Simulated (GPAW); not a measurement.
## Screening of a field by H-GaN-H chair monolayer

Aim: the dipole that a field along the normal induces in H-GaN-H chair monolayer.

Calculated with GPAW 26.7.0; GPAW, PAW setups; layer in a repeated cell with vacuum, relaxation of atoms and in-plane cell, in the first sound run; inputs show where later runs differ.

### 1. Set-up

The cell holds 4 atoms: 2 H, 1 N and 1 Ga. Cell: a = 3.184 Å, b = 3.184 Å, c = 17.193 Å, α = 90.0°, β = 90.0°, γ = 120.0°. Vacuum lies along c.

### 2. Relaxation

The atoms are relaxed first, since the surface dipole, and with it the work function, follows the positions of the outer layers.

run.py reads:

```python
import json
import numpy as np
from ase import Atoms
from ase.filters import FrechetCellFilter
from ase.optimize import BFGS
from gpaw import GPAW, PW

slab = Atoms(
    ['H', 'N', 'Ga', 'H'],
    positions=[
        [1.59225, 0.91929, 7.00000],
        [1.59225, 0.91929, 8.02000],
        [-0.00000, 1.83857, 8.66333],
        [-0.00000, 1.83857, 10.19333]],
    cell=[[3.1845, 0.0, 0.0], [-1.59225, 2.75786, 0.0], [0.0, 0.0, 17.1933]],
    pbc=[True, True, True])

slab.calc = GPAW(mode=PW(600), xc='PBE', kpts={'size': (12, 12, 1), 'gamma': True},
                 occupations={'name': 'fermi-dirac', 'width': 0.05}, nbands='200%',
                 convergence={'density': 1e-05}, maxiter=200,
                 symmetry={'tolerance': 1e-3}, txt='slab.txt')
result = {}
# The in-plane cell is free; stress needs a cell that repeats along all three vectors
path = []
opt = BFGS(FrechetCellFilter(slab, mask=[1, 1, 0, 0, 0, 1]), maxstep=0.2)
opt.attach(lambda: path.append((slab.get_potential_energy(), slab.positions.tolist(), slab.get_forces().tolist())))
result['relaxed'] = bool(opt.run(fmax=0.02, steps=45))
result['path'] = path
result['cell'] = slab.cell.tolist()
print('in-plane lattice', slab.cell.cellpar().round(4)[[0, 1, 5]])
energy = slab.get_potential_energy()
fermi = slab.calc.get_fermi_level()
v = slab.calc.get_electrostatic_potential().mean((0, 1)) - fermi
n = slab.calc.get_pseudo_density().mean((0, 1))
L = slab.cell[2, 2]
z = np.arange(len(v)) * L / len(v)
low, high = slab.positions[:, 2].min(), slab.positions[:, 2].max()
below, above = np.interp([low - 4.8, high + 4.8], z, v)
slopes = [np.interp(x, z, np.gradient(v, z)) for x in (low - 4.8, high + 4.8)]
eps = np.array([[slab.calc.get_eigenvalues(k, s) for k in range(len(slab.calc.get_ibz_k_points()))]
                for s in range(slab.calc.get_number_of_spins())]) - fermi
top, bottom = eps[eps < 0].max(), eps[eps > 0].min()
dipole = slab.get_dipole_moment()[2]
print(f'energy {energy:.4f} eV, Fermi level {fermi:.4f} eV, dipole {dipole:.5f} e A')
print(f'potential 4.8 A off the faces, from the Fermi level: lower {below:.4f} eV, upper {above:.4f} eV')
print(f'slope of the potential there: lower {slopes[0]:.5f}, upper {slopes[1]:.5f} eV/A')
print(f'nearest levels on the mesh: {top:.4f} and {bottom:.4f} eV')
print('magnetic moment', round(slab.get_magnetic_moment(), 3))
result.update(energy=energy, fermi=fermi, dipole=dipole, below=below, above=above, slopes=slopes, edges=[top, bottom],
              z=z.tolist(), v=v.tolist(), n=n.tolist(), positions=slab.positions.tolist(),
              forces=slab.get_forces(apply_constraint=False).tolist(), moments=slab.get_magnetic_moments().tolist())
json.dump(result, open('result.json', 'w'))
```

The run is started by

```bash
$ OMP_NUM_THREADS=1 OPENBLAS_NUM_THREADS=1 python run.py
```

The log of the run:

```text
Step          Energy          fmax
BFGS:    0      -18.551683        1.309125
BFGS:    1      -18.594803        0.888945
BFGS:    2      -18.663930        0.648230
BFGS:    3      -18.680939        0.210004
BFGS:    4      -18.682545        0.081460
BFGS:    5      -18.682588        0.016322
in-plane lattice [  3.2104   3.2104 120.    ]
energy -18.6826 eV, Fermi level -2.2691 eV, dipole -0.20173 e A
potential 4.8 A off the faces, from the Fermi level: lower 3.6916 eV, upper 4.7015 eV
slope of the potential there: lower -0.23797, upper -0.23754 eV/A
nearest levels on the mesh: -1.5824 and 1.6229 eV
magnetic moment 0.0
```

The job ended after 96 s (1 thread of Arm Neoverse V1, shared host; peak memory 0.29 GiB).

This step gave:

* dipole along the normal: -0.2017 e·Å
* levels nearest the Fermi level on the mesh: -1.582, 1.623 eV from the Fermi level

Electrostatic potential energy of an electron (without an applied field's), less the Fermi level, planar mean against z:

```csv
z (Å),"electrostatic potential energy of an electron (without an applied field's), less the Fermi level, planar mean (eV)"
0.0,4.20
0.5,4.08
1.0,3.96
1.5,3.84
2.0,3.72
2.5,3.60
3.0,3.49
3.5,3.37
4.0,3.25
4.5,3.13
5.0,3.00
5.5,2.86
6.0,2.63
6.5,1.92
7.0,0.407
7.5,-1.24
8.0,-13.2
8.5,-13.2
9.0,-9.60
9.5,-0.188
10.0,2.81
10.5,3.47
11.0,5.16
11.5,5.44
12.0,5.41
12.5,5.31
13.0,5.19
13.5,5.08
14.0,4.96
14.5,4.84
15.0,4.72
15.5,4.60
16.0,4.48
16.5,4.36
17.0,4.25
```

The pseudo valence density, planar mean by z:

z (Å), pseudo valence density, planar mean (e/Å³) and a bar:
```
     0.00      0.000 
     0.53      0.000 
     0.88      0.000 
     1.40      0.000 
     1.75      0.000 
     2.28      0.000 
     2.81      0.000 
     3.16      0.000 
     3.68      0.000 
     4.21      0.000 
     4.56      0.000 
     5.09      0.000 
     5.44      0.001 
     5.97      0.007 
     6.49      0.044 ##
     6.84      0.131 ######
     7.37      0.305 #############
     7.89      0.680 ##############################
     8.25      0.644 ############################
     8.77      0.078 ###
     9.12      0.176 ########
     9.65      0.149 #######
    10.18      0.156 #######
    10.53      0.097 ####
    11.05      0.023 #
    11.58      0.005 
    11.93      0.002 
    12.46      0.000 
    12.81      0.000 
    13.33      0.000 
    13.86      0.000 
    14.21      0.000 
    14.74      0.000 
    15.26      0.000 
    15.61      0.000 
    16.14      0.000 
    16.49      0.000 
    17.02      0.000
```

The relaxation lowered the energy of the cell by 0.131 eV (energies extrapolated to zero smearing; the optimiser's log prints free energies). The largest force left on a free atom is 0.016 eV/Å.

### 3. Plane waves, PBE

With the geometry fixed, the planar mean of the potential gives the vacuum level on each side.

This step: GPAW, PAW setups; slab in vacuum (GPAW 26.7.0).

The cell differs from the one that the last finished run ended in (c 17.193 → 17.345 Å).

run.py, as its differences from that of step 2:

```diff
@@ -3,4 +3,2 @@
 from ase import Atoms
-from ase.filters import FrechetCellFilter
-from ase.optimize import BFGS
 from gpaw import GPAW, PW
@@ -10,22 +8,15 @@
     positions=[
-        [1.59225, 0.91929, 7.00000],
-        [1.59225, 0.91929, 8.02000],
-        [-0.00000, 1.83857, 8.66333],
-        [-0.00000, 1.83857, 10.19333]],
-    cell=[[3.1845, 0.0, 0.0], [-1.59225, 2.75786, 0.0], [0.0, 0.0, 17.1933]],
-    pbc=[True, True, True])
+        [1.60520, 0.92677, 7.00000],
+        [1.60520, 0.92677, 8.02463],
+        [-0.00000, 1.85352, 8.76301],
+        [-0.00000, 1.85352, 10.34525]],
+    cell=[[3.2104, -0.0, 0.0], [-1.6052, 2.78029, 0.0], [0.0, 0.0, 17.3452]],
+    pbc=[True, True, False])
 
-slab.calc = GPAW(mode=PW(600), xc='PBE', kpts={'size': (12, 12, 1), 'gamma': True},
+slab.calc = GPAW(mode=PW(500), xc='PBE', kpts={'size': (12, 12, 1), 'gamma': True},
                  occupations={'name': 'fermi-dirac', 'width': 0.05}, nbands='200%',
                  convergence={'density': 1e-05}, maxiter=200,
+                 poissonsolver={'dipolelayer': 'xy'},
                  symmetry={'tolerance': 1e-3}, txt='slab.txt')
 result = {}
-# The in-plane cell is free; stress needs a cell that repeats along all three vectors
-path = []
-opt = BFGS(FrechetCellFilter(slab, mask=[1, 1, 0, 0, 0, 1]), maxstep=0.2)
-opt.attach(lambda: path.append((slab.get_potential_energy(), slab.positions.tolist(), slab.get_forces().tolist())))
-result['relaxed'] = bool(opt.run(fmax=0.02, steps=45))
-result['path'] = path
-result['cell'] = slab.cell.tolist()
-print('in-plane lattice', slab.cell.cellpar().round(4)[[0, 1, 5]])
 energy = slab.get_potential_energy()
```

The log of the run:

```text
energy -18.2235 eV, Fermi level -2.8538 eV, dipole -0.16035 e A
potential 4.8 A off the faces, from the Fermi level: lower 3.1400 eV, upper 6.3893 eV
slope of the potential there: lower -0.00016, upper 0.00026 eV/A
nearest levels on the mesh: -1.0234 and 1.9510 eV
magnetic moment 0.0
```

Wall time 16 s (1 thread); peak memory 0.19 GiB.

This step gave:

```
dipole along the normal                    : -0.1603 e·Å
levels nearest the Fermi level on the mesh : -1.023, 1.951 eV from the Fermi level
upper work function                        : 6.389 eV
lower work function                        : 3.140 eV
upper ionisation energy                    : 7.413 eV
```

Table of electrostatic potential energy of an electron (without an applied field's), less the Fermi level, planar mean by z:

z (Å), electrostatic potential energy of an electron (without an applied field's), less the Fermi level, planar mean (eV) and a bar from the least value:
```
      0.0        4.8 ###########################
      0.5        3.1 #########################
      1.0        3.1 #########################
      1.5        3.1 #########################
      2.0        3.1 #########################
      2.5        3.1 #########################
      3.0        3.1 #########################
      3.5        3.1 #########################
      4.0        3.1 #########################
      4.5        3.1 #########################
      5.0        3.1 #########################
      5.5        3.1 #########################
      6.0        3.0 #########################
      6.5        2.5 ########################
      7.0        0.8 #####################
      7.5        0.2 ####################
      8.0      -12.1 
      8.5      -12.2 
      9.0      -10.3 ###
      9.5       -0.5 ###################
     10.0        3.4 #########################
     10.5        3.7 ##########################
     11.0        5.8 #############################
     11.5        6.3 ##############################
     12.0        6.4 ##############################
     12.5        6.4 ##############################
     13.0        6.4 ##############################
     13.5        6.4 ##############################
     14.0        6.4 ##############################
     14.5        6.4 ##############################
     15.0        6.4 ##############################
     15.5        6.4 ##############################
     16.0        6.4 ##############################
     16.5        6.4 ##############################
     17.0        6.2 ##############################
```

The pseudo valence density, planar mean by z:

```
z (Å)  pseudo valence density, planar mean (e/Å³)
 0.00                                           0
 0.39                                           0
 0.96                                           0
 1.35                                           0
 1.93                                      7.2e-7
 2.31                                      9.0e-7
 2.70                                      1.2e-6
 3.28                                      2.5e-6
 3.66                                      5.9e-6
 4.24                                      3.1e-5
 4.63                                      9.5e-5
 5.01                                      3.1e-4
 5.59                                     0.00186
 5.97                                     0.00645
 6.55                                      0.0448
 6.94                                       0.143
 7.32                                       0.255
 7.90                                       0.646
 8.29                                       0.665
 8.87                                      0.0770
 9.25                                       0.186
 9.83                                       0.145
10.21                                       0.155
10.60                                      0.0943
11.18                                      0.0184
11.56                                     0.00553
12.14                                      8.8e-4
12.53                                      2.6e-4
12.91                                      7.3e-5
13.49                                      1.2e-5
13.88                                      4.1e-6
14.45                                           0
14.84                                           0
15.23                                           0
15.80                                           0
16.19                                           0
16.77                                           0
17.15                                           0
```

Force by atom:

```csv
atom,x (eV/Å),y (eV/Å),z (eV/Å),size
H1,0.000,0.000,-0.108,0.108
N2,0.000,0.000,0.081,0.081
Ga3,0.000,0.000,0.114,0.114
H4,0.000,0.000,-0.034,0.034
```

The layer is gapped, so the Fermi level lies somewhere inside the gap, set by smearing and numerics, and these work functions are no property of the material; the band edges below the vacuum level are. The potential is flat to 2.6e-4 eV/Å where it is read, so the vacuum is wide enough.

### 4. Field on

A uniform field along the normal polarises the slab; the atoms stay fixed, so this is the electronic response alone.

run.py, as its differences from that of step 3:

```diff
@@ -4,2 +4,3 @@
 from gpaw import GPAW, PW
+from gpaw.external import ConstantElectricField
 
@@ -19,2 +20,3 @@
                  poissonsolver={'dipolelayer': 'xy'},
+                 external=ConstantElectricField(-0.2, [0, 0, 1]),
                  symmetry={'tolerance': 1e-3}, txt='slab.txt')
```

The log of the run:

```text
energy -18.2589 eV, Fermi level -2.8047 eV, dipole -0.19450 e A
potential 4.8 A off the faces, from the Fermi level: lower 2.7468 eV, upper 6.6896 eV
slope of the potential there: lower -0.00016, upper 0.00026 eV/A
nearest levels on the mesh: -1.0531 and 2.0952 eV
magnetic moment 0.0
```

The job ended after 53 s (1 thread; peak memory 0.3 GiB).

Numbers from this step:

* dipole along the normal: -0.1945 e·Å
* levels nearest the Fermi level on the mesh: -1.053, 2.095 eV from the Fermi level
* potential below the slab, the applied field's own ramp left out: 2.747 eV from the Fermi level
* potential above the slab, the applied field's own ramp left out: 6.690 eV from the Fermi level

Table of electrostatic potential energy of an electron (without an applied field's), less the Fermi level, planar mean by z:

z (Å), electrostatic potential energy of an electron (without an applied field's), less the Fermi level, planar mean (eV) and a bar from the least value:
```
      0.0        4.7 ###########################
      0.5        2.7 ########################
      1.0        2.7 ########################
      1.5        2.7 ########################
      2.0        2.7 ########################
      2.5        2.7 ########################
      3.0        2.7 ########################
      3.5        2.7 ########################
      4.0        2.7 ########################
      4.5        2.7 ########################
      5.0        2.7 ########################
      5.5        2.7 ########################
      6.0        2.6 ########################
      6.5        2.1 #######################
      7.0        0.5 ####################
      7.5       -0.1 ###################
      8.0      -12.3 
      8.5      -12.3 
      9.0      -10.3 ###
      9.5       -0.4 ###################
     10.0        3.6 #########################
     10.5        4.0 ##########################
     11.0        6.1 #############################
     11.5        6.6 ##############################
     12.0        6.7 ##############################
     12.5        6.7 ##############################
     13.0        6.7 ##############################
     13.5        6.7 ##############################
     14.0        6.7 ##############################
     14.5        6.7 ##############################
     15.0        6.7 ##############################
     15.5        6.7 ##############################
     16.0        6.7 ##############################
     16.5        6.7 ##############################
     17.0        6.4 ##############################
```

Force by atom:

| atom | x (eV/Å) | y (eV/Å) | z (eV/Å) | size |
| --- | --- | --- | --- | --- |
| H1 | 0.000 | 0.000 | -0.101 | 0.101 |
| N2 | 0.000 | 0.000 | 0.146 | 0.146 |
| Ga3 | 0.000 | 0.000 | 0.016 | 0.016 |
| H4 | 0.000 | 0.000 | -0.006 | 0.006 |

The dipole is now -0.194 e Å, against -0.16 in the run without a field.

### 5. Field on

run.py, as its differences from that of step 4:

```diff
@@ -20,3 +20,3 @@
                  poissonsolver={'dipolelayer': 'xy'},
-                 external=ConstantElectricField(-0.2, [0, 0, 1]),
+                 external=ConstantElectricField(-0.1, [0, 0, 1]),
                  symmetry={'tolerance': 1e-3}, txt='slab.txt')
```

The log of the run:

```text
energy -18.2404 eV, Fermi level -2.8187 eV, dipole -0.17741 e A
potential 4.8 A off the faces, from the Fermi level: lower 2.9326 eV, upper 6.5289 eV
slope of the potential there: lower -0.00016, upper 0.00026 eV/A
nearest levels on the mesh: -1.0483 and 2.0200 eV
magnetic moment 0.0
```

Elapsed: 53 s, on 1 thread; peak memory 0.3 GiB.

Numbers from this step:

```yaml
dipole_along_the_normal: -0.1774 e·Å
levels_nearest_the_fermi_level_on_the_mesh: -1.048, 2.020 eV from the Fermi level
potential_below_the_slab_the_applied_field_s_own_ramp_left_out: 2.933 eV from the Fermi level
potential_above_the_slab_the_applied_field_s_own_ramp_left_out: 6.529 eV from the Fermi level
```

Electrostatic potential energy of an electron (without an applied field's), less the Fermi level, planar mean against z:

z (Å), electrostatic potential energy of an electron (without an applied field's), less the Fermi level, planar mean (eV) and a bar from the least value:
```
      0.0        4.7 ###########################
      0.5        2.9 ########################
      1.0        2.9 ########################
      1.5        2.9 ########################
      2.0        2.9 ########################
      2.5        2.9 ########################
      3.0        2.9 ########################
      3.5        2.9 ########################
      4.0        2.9 ########################
      4.5        2.9 ########################
      5.0        2.9 ########################
      5.5        2.9 ########################
      6.0        2.8 ########################
      6.5        2.3 #######################
      7.0        0.7 #####################
      7.5        0.0 ####################
      8.0      -12.2 
      8.5      -12.3 
      9.0      -10.3 ###
      9.5       -0.4 ###################
     10.0        3.5 #########################
     10.5        3.8 ##########################
     11.0        5.9 #############################
     11.5        6.4 ##############################
     12.0        6.5 ##############################
     12.5        6.5 ##############################
     13.0        6.5 ##############################
     13.5        6.5 ##############################
     14.0        6.5 ##############################
     14.5        6.5 ##############################
     15.0        6.5 ##############################
     15.5        6.5 ##############################
     16.0        6.5 ##############################
     16.5        6.5 ##############################
     17.0        6.3 ##############################
```

Force by atom:

```
atom  x (eV/Å)  y (eV/Å)  z (eV/Å)   size
  H1     0.000     0.000    -0.104  0.104
  N2     0.000     0.000     0.113  0.113
 Ga3     0.000     0.000     0.065  0.065
  H4     0.000     0.000    -0.020  0.020
```

The dipole is now -0.177 e Å, against -0.16 in the run without a field.

[end of part 1 of 2]

[Logs are printed without paths, hosts, clocks, repeated set-up lines and the standing remarks that a program may print on its own settings, such as how far it seeks lower states.]

[Hosts, paths, dates, database ids (printed as entryN), source tags and the programs' standing remarks are cut or masked in the printed files.]
